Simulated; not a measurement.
Records of electronic-structure calculations.

```
BiCl (built on the sites of a database entry of InCl): phonons and vibrational s
1.0
     2.50251   -6.43289    0.00000
     2.50251    6.43289    0.00000
     0.00000    0.00000    3.51218
Bi Cl
2 2
Direct
  0.39942 0.60058 0.75000
  0.60058 0.39942 0.25000
  0.86768 0.13232 0.25000
  0.13232 0.86768 0.75000
# method: DFT PBE+D3(BJ), scalar-relativistic, plane waves, PAW
# program: unnamed code
# settings of one run: cutoff 420 eV, 12×12×12 k-mesh, 2×2×2 q-mesh, Methfessel-Paxton occupations, smearing width 0.2 eV
# cost: 2 runs, 17 min in all on 4 threads of Intel Xeon Platinum 8223CL at 3.00GHz (Skylake/Cascade Lake), shared host (the runs of this entry)
# notes: The structure was built from a prototype and need not be the compound’s stable phase. The program’s warnings: eigensolver not converged, phonon interpolation lacks quadrupole term and vibrations at or below zero. With no gap, or one that is small against the smearing, the frequencies hang on the k mesh and the smearing, most of all near Kohn anomalies. Spin-orbit coupling is left out, which can matter for the heavy elements here. A phonon run warned that its eigensolver left some bands unconverged in a pass. In the phonons the program treats the change of the C6 weights of the dispersion term with coordination only in part. [rest of the remark cut]
# space group (within 0.01 Å): Cmcm
# volume per atom: 28.3 Å³
# electronic character: no gap on this mesh
# highest optical mode at the zone centre (no LO-TO term): 120 cm⁻¹
# lowest optical zone-centre mode: -47.2 cm⁻¹
# lowest mode on the q mesh (acoustic modes at Γ apart): -91.2 cm⁻¹
# highest frequency on the path or at a solved wavevector: 152 cm⁻¹
# imaginary modes on the 2×2×2 q mesh: yes
```

[Logs are printed without paths, hosts, clocks, repeated set-up lines and the standing remarks that a program may print on its own settings, such as how far it seeks lower states.]

[Hosts, paths, dates, database ids (printed as entryN), source tags and the programs' standing remarks are cut or masked in the printed files.]
